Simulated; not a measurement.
# Calculated records

**LaLuS2F2 (built on the sites of a database entry of LaSF): relaxing the cell for a phonon run**

It takes space group P4mm (No. 99, tetragonal). Conventional cell: a = 3.831 Å, b = 3.831 Å, c = 6.852 Å, α = 90.00°, β = 90.00°, γ = 90.00°. Nearest to Lu lie 4 F at 2.46 Å and 5 S at 2.72 to 2.81 Å. La has 4 F at 2.51 Å and 5 S at 2.88 to 2.94 Å nearest. Nearest to S lie 1 Lu at 2.72 Å and 4 La at 2.88 Å. Nearest to S lie 4 Lu at 2.81 Å and 1 La at 2.94 Å. F has 2 Lu at 2.46 Å and 2 La at 2.51 Å nearest. Farther neighbours and most contacts between anions are not listed.

```xyz
6
Lattice="3.8309 0.0000 0.0000 0.0000 3.8309 0.0000 0.0000 0.0000 6.8520" Properties=species:S:1:pos:R:3 pbc="T T T"
Lu    1.9154    0.0000    1.6025
La    0.0000    1.9154    5.3000
S     1.9154    0.0000    4.3192
S     0.0000    1.9154    2.3560
F     0.0000    0.0000    0.0632
F     1.9154    1.9154    0.0632
```

```
method                                       : DFT PBEsol, scalar-relativistic, plane waves, PseudoDojo norm-conserving pseudopotentials
program                                      : unnamed code
settings of one run                          : cutoff 1496.63 eV, 8×8×4 k-mesh, fixed occupations
cost                                         : 4 runs, 3.9 min in all on 8 threads of AMD EPYC 7R43, shared host (the runs of this entry)
notes                                        : The structure was built from a prototype and need not be the compound’s stable phase. The program’s warnings: metallic iterate. Spin-orbit coupling is left out, which can matter for the heavy elements here. The starting cell was built on a prototype and not taken from a measurement, so the phase need not exist.
space group after relaxation (within 0.01 Å) : P4mm
lattice constant a                           : 3.831 Å
lattice constant b                           : 3.831 Å
lattice constant c                           : 6.852 Å
volume per atom                              : 16.8 Å³
gap on the k-mesh                            : 1.12 eV
```

The largest force component left is 0.56 meV/Å and the pressure is -0.001 GPa, within the tolerances set. The cell now holds 16.76 Å³/atom. The relaxation keeps the symmetry of its start, so it says nothing on stability against lower symmetry.

[Logs are printed without paths, hosts, clocks, repeated set-up lines and the standing remarks that a program may print on its own settings, such as how far it seeks lower states.]

[Hosts, paths, dates, database ids (printed as entryN), source tags and the programs' standing remarks are cut or masked in the printed files.]
